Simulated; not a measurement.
# One crystal, many levels of theory: GeH (hydrogen-terminated (111) film, 2 layers)

Aim: the gap of GeH (hydrogen-terminated (111) film, 2 layers) at several levels of theory on one structure, with the time that each takes.

Method: density functionals, hybrids and G0W0, plane waves, PAW.

Most raw output is cut from this account.

## 1. The starting structure

The cell holds 4 atoms: 2 Ge and 2 H. Its edges and angles: a = 4.001 Å, b = 4.001 Å, c = 30.900 Å, α = 90.0°, β = 90.0°, γ = 60.0°. It derives from Ge. Vacuum lies along c.

Coordinates:

```cif
data_structure
_symmetry_space_group_name_H-M 'P 1'
_symmetry_Int_Tables_number 1
_cell_length_a 4.0008
_cell_length_b 4.0008
_cell_length_c 30.9000
_cell_angle_alpha 90.000
_cell_angle_beta 90.000
_cell_angle_gamma 60.000
_cell_volume 428.34
loop_
_atom_site_label
_atom_site_type_symbol
_atom_site_fract_x
_atom_site_fract_y
_atom_site_fract_z
_atom_site_occupancy
Ge1 Ge 0.66667 0.66667 0.48807 1
Ge2 Ge 0.00000 0.00000 0.51193 1
H3 H 0.66667 0.66667 0.43802 1
H4 H 0.00000 0.00000 0.56198 1
```

The structure was relaxed with PBEsol (ions only). The runs that relaxed it are not among those shown. The Coulomb interaction is cut off across the vacuum.

## 2. PBEsol on the 6×6×1 mesh

The cheap functional maps the bands first; the places of the edges decide which points the dearer methods must see.

This step: DFT, PBEsol, plane waves, PAW; PAW set soft_1.

input.yaml reads:

```yaml
crystal:
  lattice:
    - [4.000810168, 0.0, 0.0]
    - [2.000405084, 3.4648032412, 0.0]
    - [0.0, 0.0, 30.9]
  atoms:
    - { symbol: Ge, position: [0.6666666667, 0.6666666667, 0.4880669943] }
    - { symbol: Ge, position: [0.0, 1.0, 0.5119330057] }
    - { symbol: H, position: [0.6666666667, 0.6666666667, 0.4380182977] }
    - { symbol: H, position: [0.0, 1.0, 0.5619817023] }
  periodic: [true, true, false]
kpoints:
  mp_grid: { grid: [6, 6, 1] }
  band_path:
    path:
      - [0, 0, 0]
      - [0.5, 0, 0]
      - [0.6666666666667, 0.3333333333333, 0]
      - [0, 0, 0]
    npoints: 10
hamiltonian:
  xc: pbesol
  pseudopotentials: { kind: paw, paw: { folder: soft_1 }, xc_functional: pbe }
scf:
  occupations: { method: fermi_dirac, width: 0.02 }
  n_extra_bands: 5
output:
  eigenvalues: true
  forces: true
  stress: true
  write_density: true
  write_potential: true
  elf: true
  volumetric_format: npy
```

The run is started by

```sh
$ dft run input.yaml --threads 3 --pin off --max-ram 92160MiB --backend cuda --events-out ev --progress --plain --runs-dir out --devices 1 --max-vram 13GiB
```

Elapsed: 12 s, on 1 × NVIDIA H100 80GB HBM3 (shared by 6 runs) with 3 threads of AMD EPYC 7R13 (Zen 3), shared host; peak memory 1 GiB.

Numbers from this step:

```
filled bands                    : 15
gap                             : 1.226 eV
valence top at                  : Γ
conduction bottom at            : Γ
least direct gap                : 1.226 eV
cell height                     : 30.9 Å
thickness between outer atoms   : 3.830 Å
ionisation potential (top face) : 4.844 eV
electron affinity (top face)    : 3.617 eV
```

The gap is direct, at Γ.

## 3. PBEsol+SOC on the 6×6×1 mesh

The many-body steps leave out spin-orbit coupling, so its effect is taken from a two-component run, with twice the bands.

This step: DFT, PBEsol with spin-orbit coupling, plane waves, PAW; PAW set soft_1.

input.yaml reads:

```yaml
crystal:
  lattice:
    - [4.000810168, 0.0, 0.0]
    - [2.000405084, 3.4648032412, 0.0]
    - [0.0, 0.0, 30.9]
  atoms:
    - { symbol: Ge, position: [0.6666666667, 0.6666666667, 0.4880669943] }
    - { symbol: Ge, position: [0.0, 1.0, 0.5119330057] }
    - { symbol: H, position: [0.6666666667, 0.6666666667, 0.4380182977] }
    - { symbol: H, position: [0.0, 1.0, 0.5619817023] }
  periodic: [true, true, false]
kpoints:
  mp_grid: { grid: [6, 6, 1] }
  band_path:
    path: [[0.0, 0.0, 0.0], [0.5, 0.0, 0.0], [0.6666666667, 0.3333333333, 0.0]]
    npoints: 1
hamiltonian:
  xc: pbesol
  pseudopotentials: { kind: paw_fr, paw: { folder: soft_1 }, xc_functional: pbe }
scf:
  occupations: { method: fermi_dirac, width: 0.02 }
  n_extra_bands: 10
magnetization:
  noncollinear: true
  spin_orbit: true
output:
  eigenvalues: true
  forces: true
  stress: true
```

It took 12 s on 1 × NVIDIA H100 80GB HBM3 (shared by 6 runs) with 3 threads; peak memory 1 GiB.

Numbers from this step:

| Quantity | Value |
| --- | --- |
| gap | 1.130 eV |
| valence top at | Γ |
| conduction bottom at | Γ |
| least direct gap | 1.130 eV |
| cell height | 30.9 Å |
| thickness between outer atoms | 3.830 Å |
| ionisation potential (top face) | 4.746 eV |
| electron affinity (top face) | 3.616 eV |

The gap stands −0.10 eV against PBEsol.

## 4. HSE06 on the 6×6×1 mesh

The screened hybrid is the usual rung above semilocal functionals: a quarter of exact exchange, cut off beyond a few ångström.

This step: DFT, HSE06, plane waves, PAW; PAW set soft_1.

input.yaml, the sections that differ from step 3:

```yaml
hamiltonian:
  xc: hse06
  pseudopotentials: { kind: paw, paw: { folder: soft_1 } }
scf:
  occupations: { method: fixed }
  n_extra_bands: 5
output:
  eigenvalues: true
# crystal, kpoints: as in step 3
# magnetization: removed
```

Wall time 34 s (1 × NVIDIA H100 80GB HBM3 (shared by 6 runs) with 3 threads); peak memory 1.4 GiB.

Numbers from this step:

- gap: 2.025 eV
- valence top at: Γ
- conduction bottom at: Γ
- least direct gap: 2.025 eV
- ionisation potential (top face): 5.241 eV
- electron affinity (top face): 3.216 eV

The gap stands +0.80 eV against PBEsol.

## 5. G0W0@PBEsol, 6×6×1 mesh, 631 empty bands, screening to 75 eV, PAW set soft_1 files

Now the one-shot GW correction: screening in the RPA, then the self-energy of the levels asked for. This step takes PAW set soft_1 files.

This step: G0W0 on PBEsol, plane waves, PAW; PAW set soft_1.

Changes to input.yaml since step 4:

```diff
@@ -13,12 +13,13 @@
   mp_grid: { grid: [6, 6, 1] }
-  band_path:
-    path: [[0.0, 0.0, 0.0], [0.5, 0.0, 0.0], [0.6666666667, 0.3333333333, 0.0]]
-    npoints: 1
 hamiltonian:
-  xc: hse06
-  pseudopotentials: { kind: paw, paw: { folder: soft_1 } }
+  xc: pbesol
+  pseudopotentials: { kind: paw, paw: { folder: soft_1 }, xc_functional: pbe }
 scf:
   occupations: { method: fixed }
-  n_extra_bands: 5
-output:
-  eigenvalues: true
+  convergence: { dr2_threshold: 1.0e-10 }
+gw:
+  n_empty_bands: 631
+  ecut_chi: 75.0
+  qp_bands: [v2, c2]
+  qp_kpoints: band_edges
+  screening: { model: contour_deformation }
```

Wall time 37 s (1 × NVIDIA H100 80GB HBM3 (shared by 6 runs) with 3 threads); peak memory 2.3 GiB; 45 s of CPU time.

This step gave:

```yaml
bands_summed: 646
plane_waves_in_the_screening_matrix: 613
g0w0_gap_on_the_mesh: 2.319 eV
k_of_the_valence_top: 0, 0, 0
k_of_the_conduction_bottom: 0, 0, 0
starting_gap_on_the_mesh: 1.226 eV
least_direct_g0w0_gap_on_the_computed_points: 2.319 eV
```

The gap on the mesh goes from 1.23 eV to 2.32 eV, a correction of +1.09 eV. Between the two edge states, bare exchange in place of the xc potential would open the gap by 5.13 eV, and correlation takes back 4.04 eV.

## 6. All levels together

Times are wall times on 1 × NVIDIA H100 80GB HBM3 (shared by 6 runs) with 3 threads of AMD EPYC 7R13 (Zen 3), shared host, good to a factor of about two. G0W0 rows are gaps on the mesh, lowered by the amount that the mesh misses the start's edges, a rough step that assumes the same correction there, and left as they are where G0W0 moved an edge. Each GW time includes its own self-consistent start, and the row with a band path holds that path's cost.

| level | mesh | empty bands, cutoff | gap (eV) | least direct gap (eV) | time |
| --- | --- | --- | --- | --- | --- |
| PBEsol | 6×6×1 | - | 1.23 | 1.23 | 12 s |
| PBEsol+SOC | 6×6×1 | - | 1.13 | 1.13 | 12 s |
| HSE06 | 6×6×1 | - | 2.03 | 2.03 | 34 s |
| G0W0@PBEsol | 6×6×1 | 631, 75 eV | 2.32 | - | 37 s |

## 7. Results

| Property | Result |
| --- | --- |
| PBEsol | 1.23 eV |
| PBEsol+SOC | 1.13 eV |
| HSE06 | 2.03 eV |
| G0W0@PBEsol | 2.32 eV (646 bands) |
| how G0W0 is read | gap on the mesh, lowered by the amount that the mesh misses the start's edges, a rough step that assumes the same correction there |
| known limits | not at the basis limit; coarse mesh for a sheet; no spin-orbit coupling |

What this shows: No functional comes within 0.25 eV of G0W0@PBEsol. Of the functionals, HSE06 lies nearest G0W0@PBEsol (−0.29 eV). Spin-orbit coupling changes the PBEsol gap by −0.10 eV; only rows marked SOC hold it. Bands and cutoff are finite, so the gap is not at the basis limit. The miss can reach some tenths of an eV and take either sign; the mesh is an error of its own. In a film the band edges may be surface states, so its gap need not approach the bulk's. At these cutoffs the gaps of films stand short of the band limit, often by tenths of an eV, while the trend with thickness is less touched. The mesh in the plane is coarse for a sheet; gap and any exciton binding can still move on denser ones.

[Paths, hosts, dates, memory and timing lines, banners, echoed tables and standing remarks are left out of the program output.]

[Logs are printed without paths, hosts, clocks, repeated set-up lines and the standing remarks that a program may print on its own settings, such as how far it seeks lower states.]

[Runs of the session that timed out or met a known fault of the program may be left out.]

[Cells called generated may have been cut or substituted from an entry of the Crystallography Open Database or the Materials Project.]

[Hosts, paths, dates, database ids (printed as entryN), source tags and the programs' standing remarks are cut or masked in the printed files.]
